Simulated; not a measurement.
# HfO2 (model cell, started as CdI2 type): modes against epitaxial strain, part 3 of 3

How do the modes of HfO2 (model cell, started as CdI2 type) change when it is clamped to substrates of other lattice constants?

DFT PBEsol, scalar-relativistic, plane waves, PAW.

So far, lowest optical zone-centre mode (cm⁻¹): step 5 (modes under strain, biaxial strain 0 %) 276; step 7 (biaxial strain -4 %) 328.

The structure was built from a prototype and need not be the compound's stable phase.

**8. Relaxing under biaxial strain, biaxial strain -2 %**

The plane of a and b is compressed by 2 % and clamped, as on a substrate, and the third edge and the atoms relax.

The input, input.yaml:

```yaml
crystal:
  lattice:
    - [3.154691994, 0.0, 0.0]
    - [-1.577345997, 2.7320434079, 0.0]
    - [0.0, 0.0, 5.2193783254]
  atoms:
    - { symbol: Hf, position: [0.0, 0.0, 0.0] }
    - { symbol: O, position: [0.3333333333, 0.6666666667, 0.1849017656] }
    - { symbol: O, position: [0.6666666667, 0.3333333333, 0.8150982344] }
kpoints:
  mp_grid: { grid: [9, 9, 4] }
hamiltonian:
  xc: pbesol
scf:
  occupations: { method: fixed }
output:
  forces: true
  stress: true
  eigenvalues: true
relax:
  adjacent_minimum: "off"
  f_tol: 0.001
  max_steps: 60
  cell: { stress_tol: 0.02, fix: [a, b, gamma] }
```

Launch:

```
$ dft run input.yaml --threads 8 --pin off --max-ram 14336MiB --backend cpu --events-out ev --progress --plain --runs-dir out
```

Numbers of over 12 decimals in the logs are rounded to 6 here.

What it wrote:

```text
[...]
Crystal: 3 atoms, lattice volume = 44.985 Å³
Basis set: ecut = 420 eV, 881 PW (Γ), exchange–correlation on 48×48×72 points (8 copies of the dense FFT grid, shifted against one another)
Bands: 23, of which v1, the nominal top of the filled ones, is band 19 counted from 1 (18 counted from 0)
Symmetry: 12 space group operations
[...]
k-points: 43 of 324
[...]
--- Relaxed structure (9 steps of the walk, 9 accepted, 4 SCFs on fresh bases) ---
[...]
cell:  # Å, volume = 45.5256 Å³
    - [3.154692, 0, 1.4041582704494157e-18]
    - [-1.577346, 2.732043, -7.020791352245718e-19]
    - [2.3231533399075896e-18, 0, 5.282154]
  atoms:
    - { symbol: Hf, position: [0, 0, 1.2463578283366694e-19] }
    - { symbol: O, position: [0.333333, 0.666667, 0.188577] }
    - { symbol: O, position: [0.666667, 0.333333, 0.811423] }
[key lines of the parts left out:]
SCF converged after 7 iterations
Free energy (F): -16724.414888 eV
Fermi energy:    8.209047 eV
P = ⅓ Tr σ = 5.6067 GPa (56.067 kbar)
```

Elapsed: 19 s, on 8 threads of Arm Neoverse N1, shared host; peak memory 0.41 GiB.

The steps of the relaxation:

```tsv
step	energy less that of the first step (eV)	largest force component (eV/Å)	pressure (GPa)	volume (Å³)
1	0.0000	0.5973	9.30	44.98
2	-0.0173	0.1338	4.87	45.04
3	-0.0182	0.0022	5.66	45.03
4	-0.0181	0.0002	5.66	45.06
5	-0.0179	0.0003	5.65	45.11
6*	-0.0183	0.0002	5.67	45.11
7	-0.0179	0.0002	5.64	45.23
8	-0.0176	0.0001	5.63	45.29
9*	-0.0184	0.0002	5.64	45.29
10	-0.0179	0.0002	5.62	45.42
11*	-0.0184	0.0003	5.62	45.42
12	-0.0180	0.0002	5.60	45.53
13*	-0.0184	0.0002	5.61	45.53
```

Relaxation steps marked * repeat the geometry before them on a plane-wave basis chosen anew for their cell, so energy and pressure can jump there.

The run keeps the 12 symmetry operations that it works with, so distortions that break them were not tested.

```tsv
conventional cell, symmetrised	before	after	change
a (Å)	3.155	3.155	-0.0 %
b (Å)	3.155	3.155	-0.0 %
c (Å)	5.219	5.282	+1.2 %
volume (Å³/atom)	14.99	15.18	+1.2 %
```

The atoms that moved most (Å, as changes of fractional coordinates times the final cell):

```tsv
atom	dx	dy	dz	length
O2	0.000	0.000	0.019	0.019
O3	0.000	0.000	-0.019	0.019
```

The relaxed structure:

```xyz
3
Lattice="3.1547 0.0000 0.0000 -1.5773 2.7320 0.0000 0.0000 0.0000 5.2822" Properties=species:S:1:pos:R:3 pbc="T T T"
Hf    0.0000    0.0000    0.0000
O     0.0000    1.8214    0.9961
O     1.5773    0.9107    4.2861
```

The clamped plane carries a mean stress of 8.40 GPa, while the normal stress is relaxed to 0.02 GPa.

**9. Modes under strain, biaxial strain -2 %**

The zone-centre modes at this strain show which mode softens. The response to a homogeneous field gives the Born charges and the dielectric tensor, and its change with displacement the Raman tensors.

The input, input.yaml:

```yaml
crystal:
  lattice:
    - [3.154691994, 0.0, 0.0]
    - [-1.577345997, 2.7320434079, 0.0]
    - [0.0, 0.0, 5.2821536405]
  atoms:
    - { symbol: Hf, position: [0.0, 0.0, 0.0] }
    - { symbol: O, position: [0.3333333333, 0.6666666667, 0.1885768785] }
    - { symbol: O, position: [0.6666666667, 0.3333333333, 0.8114231215] }
kpoints:
  mp_grid: { grid: [9, 9, 4] }
hamiltonian:
  xc: pbesol
scf:
  occupations: { method: fixed }
output:
  eigenvalues: true
phonons:
  method: dfpt
  dielectric: true
  rigid_motions: translations
  raman: true
```

What it wrote:

```text
[...]
Crystal: 3 atoms, lattice volume = 45.526 Å³
Basis set: ecut = 420 eV, 881 PW (Γ), exchange–correlation on 48×48×72 points (8 copies of the dense FFT grid, shifted against one another)
Bands: 23, of which v1, the nominal top of the filled ones, is band 19 counted from 1 (18 counted from 0)
Symmetry: 12 space group operations
k-points: 95 of 324 (irreducible under 2 space group operations, time reversal used)
[...]
653.18      1            31.1131                 0.0000               —
  optical modes at Γ + LO–TO along q̂ = [0.0000, 0.0000, 1.0000]:
      ω (cm⁻¹)  modes    IR ((D/Å)²/amu)  static Raman (Å⁴/amu)  depolarisation
        304.87      2            62.2262                 0.0000               —
        533.20      2             0.0000                42.1524           0.750
        554.46      1             3.5275                 0.0000               —
        567.46      1             0.0000                39.6893           0.003
[key lines of the parts left out:]
SCF converged after 10 iterations
Free energy (F): -16724.414888 eV
Fermi energy:    8.209041 eV
```

The job ended after 6.2 min (8 threads; peak memory 2.1 GiB; 39 min of CPU time).

Without the LO-TO term. Patterns of degenerate modes are one choice out of their space. The modes at Γ (shares of kinetic energy by element, %):

```tsv
mode	frequency (cm⁻¹)	symmetry	Hf %	O %
1	0.0	acoustic	85	15
2	0.0	acoustic	85	15
3	0.0	acoustic	85	15
4	304.9	Eu	15	85
5	304.9	Eu	15	85
6	485.4	A2u	15	85
7	533.2	Eg	0	100
8	533.2	Eg	0	100
9	567.5	A1g	0	100
```

At this strain the lowest optical mode is real, 305 cm⁻¹, and the highest optical one lies at 567 cm⁻¹.

For the lowest optical zone-centre mode, step 5 gave 276 cm⁻¹; this run, with biaxial strain -2 %, gives 305 cm⁻¹ (+10 %).

**10. Relaxing under biaxial strain, biaxial strain 2 %**

The plane of a and b is stretched by 2 % and clamped, as on a substrate, and the third edge and the atoms relax.

The input, input.yaml:

```yaml
crystal:
  lattice:
    - [3.2834549326, 0.0, 0.0]
    - [-1.6417274663, 2.8435553838, 0.0]
    - [0.0, 0.0, 5.2193783254]
  atoms:
    - { symbol: Hf, position: [0.0, 0.0, 0.0] }
    - { symbol: O, position: [0.3333333333, 0.6666666667, 0.1849017656] }
    - { symbol: O, position: [0.6666666667, 0.3333333333, 0.8150982344] }
kpoints:
  mp_grid: { grid: [9, 9, 4] }
hamiltonian:
  xc: pbesol
scf:
  occupations: { method: fixed }
output:
  forces: true
  stress: true
  eigenvalues: true
relax:
  adjacent_minimum: "off"
  f_tol: 0.001
  max_steps: 60
  cell: { stress_tol: 0.02, fix: [a, b, gamma] }
```

What it wrote:

```text
[...]
Crystal: 3 atoms, lattice volume = 48.732 Å³
Basis set: ecut = 420 eV, 965 PW (Γ), exchange–correlation on 48×48×72 points (8 copies of the dense FFT grid, shifted against one another)
Bands: 23, of which v1, the nominal top of the filled ones, is band 19 counted from 1 (18 counted from 0)
Symmetry: 12 space group operations
[...]
k-points: 43 of 324
[...]
--- Relaxed structure (4 steps of the walk, 4 accepted, 1 SCFs on fresh bases) ---
[...]
cell:  # Å, volume = 48.6678 Å³
    - [3.283455, 0, -5.516956359624209e-19]
    - [-1.641727, 2.843555, 2.7584781798121287e-19]
    - [-8.769751081329556e-19, 0, 5.212538]
  atoms:
    - { symbol: Hf, position: [0, 0, 0.0] }
    - { symbol: O, position: [0.333333, 0.666667, 0.179269] }
    - { symbol: O, position: [0.666667, 0.333333, 0.820731] }
[key lines of the parts left out:]
SCF converged after 6 iterations
Free energy (F): -16724.418578 eV
Fermi energy:    7.525974 eV
P = ⅓ Tr σ = -4.8862 GPa (-48.862 kbar)
```

Elapsed: 7.8 s, on 8 threads; peak memory 0.41 GiB; 27 s of CPU time.

The steps of the relaxation:

```tsv
step	energy less that of the first step (eV)	largest force component (eV/Å)	pressure (GPa)	volume (Å³)
1	0.0000	0.4986	-7.57	48.73
2	-0.0125	0.2205	-3.67	48.70
3	-0.0156	0.0028	-4.89	48.66
4	-0.0156	0.0002	-4.88	48.67
5*	-0.0153	0.0002	-4.89	48.67
```

Relaxation steps marked * repeat the geometry before them on a plane-wave basis chosen anew for their cell, so energy and pressure can jump there.

Forces are held to the 12 operations that the run works with; a distortion that breaks them can't arise in this run.

```tsv
conventional cell, symmetrised	before	after	change
a (Å)	3.283	3.283	+0.0 %
b (Å)	3.283	3.283	+0.0 %
c (Å)	5.219	5.213	-0.1 %
volume (Å³/atom)	16.24	16.22	-0.1 %
```

The atoms that moved most (Å, as changes of fractional coordinates times the final cell):

```tsv
atom	dx	dy	dz	length
O2	0.000	0.000	-0.029	0.029
O3	0.000	0.000	0.029	0.029
```

Final coordinates:

```xyz
3
Lattice="3.2835 0.0000 0.0000 -1.6417 2.8436 0.0000 0.0000 0.0000 5.2125" Properties=species:S:1:pos:R:3 pbc="T T T"
Hf    0.0000    0.0000    0.0000
O     0.0000    1.8957    0.9344
O     1.6417    0.9479    4.2781
```

The clamped plane carries a mean stress of -7.32 GPa, while the normal stress is relaxed to -0.01 GPa.

**11. Modes under strain, biaxial strain 2 %**

The zone-centre modes at this strain show which mode softens. The response to a homogeneous field gives the Born charges and the dielectric tensor, and its change with displacement the Raman tensors.

The input, input.yaml:

```yaml
crystal:
  lattice:
    - [3.2834549326, 0.0, 0.0]
    - [-1.6417274663, 2.8435553838, 0.0]
    - [0.0, 0.0, 5.2125375132]
  atoms:
    - { symbol: Hf, position: [0.0, 0.0, 0.0] }
    - { symbol: O, position: [0.3333333333, 0.6666666667, 0.1792693341] }
    - { symbol: O, position: [0.6666666667, 0.3333333333, 0.8207306659] }
kpoints:
  mp_grid: { grid: [9, 9, 4] }
hamiltonian:
  xc: pbesol
scf:
  occupations: { method: fixed }
output:
  eigenvalues: true
phonons:
  method: dfpt
  dielectric: true
  rigid_motions: translations
  raman: true
```

What it wrote:

```text
[...]
Crystal: 3 atoms, lattice volume = 48.668 Å³
Basis set: ecut = 420 eV, 965 PW (Γ), exchange–correlation on 48×48×72 points (8 copies of the dense FFT grid, shifted against one another)
Bands: 23, of which v1, the nominal top of the filled ones, is band 19 counted from 1 (18 counted from 0)
Symmetry: 12 space group operations
k-points: 95 of 324 (irreducible under 2 space group operations, time reversal used)
[...]
618.74      1            32.8731                 0.0000               —
  optical modes at Γ + LO–TO along q̂ = [0.0000, 0.0000, 1.0000]:
      ω (cm⁻¹)  modes    IR ((D/Å)²/amu)  static Raman (Å⁴/amu)  depolarisation
        241.73      2            65.7462                 0.0000               —
        508.40      2             0.0000                51.1045           0.750
        509.95      1             3.6541                 0.0000               —
        529.68      1             0.0000                19.7883           0.000
[key lines of the parts left out:]
SCF converged after 10 iterations
Free energy (F): -16724.418578 eV
Fermi energy:    7.525971 eV
```

It took 5.8 min on 8 threads; peak memory 2 GiB; 39 min of CPU time.

At this strain the lowest optical mode is real, 242 cm⁻¹, and the highest optical one lies at 530 cm⁻¹.

For the lowest optical zone-centre mode, step 5 gave 276 cm⁻¹; this run, with biaxial strain 2 %, gives 242 cm⁻¹ (-12 %).

**12. Relaxing under biaxial strain, biaxial strain 4 %**

The plane of a and b is stretched by 4 % and clamped, as on a substrate, and the third edge and the atoms relax.

The input, input.yaml:

```yaml
crystal:
  lattice:
    - [3.3478364018, 0.0, 0.0]
    - [-1.6739182009, 2.8993113717, 0.0]
    - [0.0, 0.0, 5.2193783254]
  atoms:
    - { symbol: Hf, position: [0.0, 0.0, 0.0] }
    - { symbol: O, position: [0.3333333333, 0.6666666667, 0.1849017656] }
    - { symbol: O, position: [0.6666666667, 0.3333333333, 0.8150982344] }
kpoints:
  mp_grid: { grid: [9, 9, 4] }
hamiltonian:
  xc: pbesol
scf:
  occupations: { method: fixed }
output:
  forces: true
  stress: true
  eigenvalues: true
  write_density: true
  write_potential: true
  elf: true
  volumetric_format: npy
relax:
  adjacent_minimum: "off"
  f_tol: 0.001
  max_steps: 60
  cell: { stress_tol: 0.02, fix: [a, b, gamma] }
```

What it wrote:

```text
[...]
Crystal: 3 atoms, lattice volume = 50.661 Å³
Basis set: ecut = 420 eV, 977 PW (Γ), exchange–correlation on 48×48×72 points (8 copies of the dense FFT grid, shifted against one another)
Bands: 23, of which v1, the nominal top of the filled ones, is band 19 counted from 1 (18 counted from 0)
Symmetry: 12 space group operations
[...]
k-points: 43 of 324
[...]
k-point 42: bands = [... 15 lower, 4.3262, 6.3770, 6.3770, 6.5741, 12.0267, 13.3872, 13.3872, 16.6104]
--- Relaxed structure (10 steps of the walk, 10 accepted, 4 SCFs on fresh bases) ---
[...]
cell:  # Å, volume = 50.0477 Å³
    - [3.347836, 0, 0]
    - [-1.673918, 2.899311, 0]
    - [0, 0, 5.156145]
  atoms:
    - { symbol: Hf, position: [0, 0, 0] }
    - { symbol: O, position: [0.333333, 0.666667, 0.175337] }
    - { symbol: O, position: [0.666667, 0.333333, 0.824663] }
[key lines of the parts left out:]
SCF converged after 6 iterations
Free energy (F): -16724.291674 eV
Fermi energy:    7.282566 eV
P = ⅓ Tr σ = -9.1585 GPa (-91.585 kbar)
```

Run time: 15 s. Hardware: 8 threads; peak memory 0.42 GiB.

Relaxation path:

```tsv
step	energy less that of the first step (eV)	largest force component (eV/Å)	pressure (GPa)	volume (Å³)
1	0.0000	0.9103	-13.69	50.66
2	-0.0390	0.5180	-6.32	50.58
3	-0.0570	0.0119	-9.14	50.38
4	-0.0569	0.0003	-9.08	50.42
5	-0.0567	0.0021	-9.06	50.46
6	-0.0566	0.0001	-9.07	50.50
7*	-0.0559	0.0001	-9.09	50.50
8	-0.0563	0.0001	-9.10	50.40
9	-0.0566	0.0001	-9.10	50.33
10*	-0.0560	0.0001	-9.11	50.33
11	-0.0566	0.0002	-9.13	50.18
12*	-0.0560	0.0000	-9.14	50.18
13	-0.0565	0.0002	-9.15	50.05
14*	-0.0560	0.0003	-9.16	50.05
```

Relaxation steps marked * repeat the geometry before them on a plane-wave basis chosen anew for their cell, so energy and pressure can jump there.

Forces are held to the 12 operations that the run works with; a distortion that breaks them can't arise in this run.

```tsv
conventional cell, symmetrised	before	after	change
a (Å)	3.348	3.348	-0.0 %
b (Å)	3.348	3.348	-0.0 %
c (Å)	5.219	5.156	-1.2 %
volume (Å³/atom)	16.89	16.68	-1.2 %
```

The atoms that moved most (Å, as changes of fractional coordinates times the final cell):

```tsv
atom	dx	dy	dz	length
O3	0.000	0.000	0.049	0.049
O2	0.000	0.000	-0.049	0.049
```

The relaxed structure:

```xyz
3
Lattice="3.3478 0.0000 0.0000 -1.6739 2.8993 0.0000 0.0000 0.0000 5.1561" Properties=species:S:1:pos:R:3 pbc="T T T"
Hf    0.0000    0.0000    0.0000
O     0.0000    1.9329    0.9041
O     1.6739    0.9664    4.2521
```

The clamped plane carries a mean stress of -13.73 GPa, while the normal stress is relaxed to -0.02 GPa.

**13. The series together**

Times are for 8 threads of Arm Neoverse N1, shared host. The runs compared:

```tsv
no.	biaxial strain (%)	third cell edge (Å)	mean stress in the plane (compression positive) (GPa)	gap on the k-mesh (eV)	time	memory (GiB)
1	-4	5.361	17.79	4.648	33 s	0.41
2	-2	5.282	8.4	4.755	19 s	0.41
3	2	5.213	-7.323	4.560	7.8 s	0.41
4	4	5.156	-13.73	4.241	15 s	0.42
```

**14. Modes under strain, biaxial strain 4 %**

The zone-centre modes at this strain show which mode softens. The response to a homogeneous field gives the Born charges and the dielectric tensor, and its change with displacement the Raman tensors.

The input, input.yaml:

```yaml
crystal:
  lattice:
    - [3.3478364018, 0.0, 0.0]
    - [-1.6739182009, 2.8993113717, 0.0]
    - [0.0, 0.0, 5.1561445544]
  atoms:
    - { symbol: Hf, position: [0.0, 0.0, 0.0] }
    - { symbol: O, position: [0.3333333333, 0.6666666667, 0.1753373558] }
    - { symbol: O, position: [0.6666666667, 0.3333333333, 0.8246626442] }
kpoints:
  mp_grid: { grid: [9, 9, 4] }
hamiltonian:
  xc: pbesol
scf:
  occupations: { method: fixed }
output:
  eigenvalues: true
phonons:
  method: dfpt
  dielectric: true
  rigid_motions: translations
  raman: true
```

What it wrote:

```text
[...]
Crystal: 3 atoms, lattice volume = 50.048 Å³
Basis set: ecut = 420 eV, 977 PW (Γ), exchange–correlation on 48×48×72 points (8 copies of the dense FFT grid, shifted against one another)
Bands: 23, of which v1, the nominal top of the filled ones, is band 19 counted from 1 (18 counted from 0)
Symmetry: 12 space group operations
k-points: 95 of 324 (irreducible under 2 space group operations, time reversal used)
[...]
598.82      1            33.8573                 0.0000               —
  optical modes at Γ + LO–TO along q̂ = [0.0000, 0.0000, 1.0000]:
      ω (cm⁻¹)  modes    IR ((D/Å)²/amu)  static Raman (Å⁴/amu)  depolarisation
        200.60      2            67.7145                 0.0000               —
        489.54      1             3.7458                 0.0000               —
        494.50      2             0.0000                54.0203           0.750
        510.16      1             0.0000                13.2106           0.002
[key lines of the parts left out:]
SCF converged after 10 iterations
Free energy (F): -16724.291674 eV
Fermi energy:    7.282565 eV
```

Run time: 5.5 min. Hardware: 8 threads; peak memory 2 GiB.

At this strain the lowest optical mode is real, 201 cm⁻¹, and the highest optical one lies at 510 cm⁻¹.

Between step 5 and this run (biaxial strain 4 %) the value for the lowest optical zone-centre mode moves from 276 cm⁻¹ to 201 cm⁻¹ (-27 %).

**15. Comparing the runs**

Times are for 8 threads of Arm Neoverse N1, shared host. The runs compared:

```tsv
no.	biaxial strain (%)	lowest optical zone-centre mode (cm⁻¹)	highest optical mode at the zone centre (no LO-TO term) (cm⁻¹)	mean high-frequency dielectric constant	time	memory (GiB)
1	-4	327.8	585.8	3.668	6.8 min	2.1
2	-2	304.9	567.5	3.679	6.2 min	2.1
3	0	276.2	548.8	3.706	7 min	2.0
4	2	241.7	529.7	3.718	5.8 min	2.0
5	4	200.6	510.2	3.782	5.5 min	2.0
```

**16. Results**

```yaml
lowest_optical_mode_at_minus_4_strain: 328 cm⁻¹
lowest_optical_mode_at_minus_2_strain: 305 cm⁻¹
lowest_optical_mode_at_0_strain: 276 cm⁻¹
lowest_optical_mode_at_2_strain: 242 cm⁻¹
lowest_optical_mode_at_4_strain: 201 cm⁻¹
```

**Reading.** From -4 % to 4 % strain the lowest optical mode goes from 328 to 201 cm⁻¹ (negative means imaginary). No zone-centre mode turns imaginary over the strains tried. The plane of a and b is clamped, as on a substrate, and only the zone centre was solved. Spin-orbit coupling is left out, which can matter for the heavy elements here. The starting cell was built on a prototype and not taken from a measurement, so the phase need not exist.

[Logs are printed without paths, hosts, clocks, repeated set-up lines and the standing remarks that a program may print on its own settings, such as how far it seeks lower states.]

[Hosts, paths, dates, database ids (printed as entryN), source tags and the programs' standing remarks are cut or masked in the printed files.]
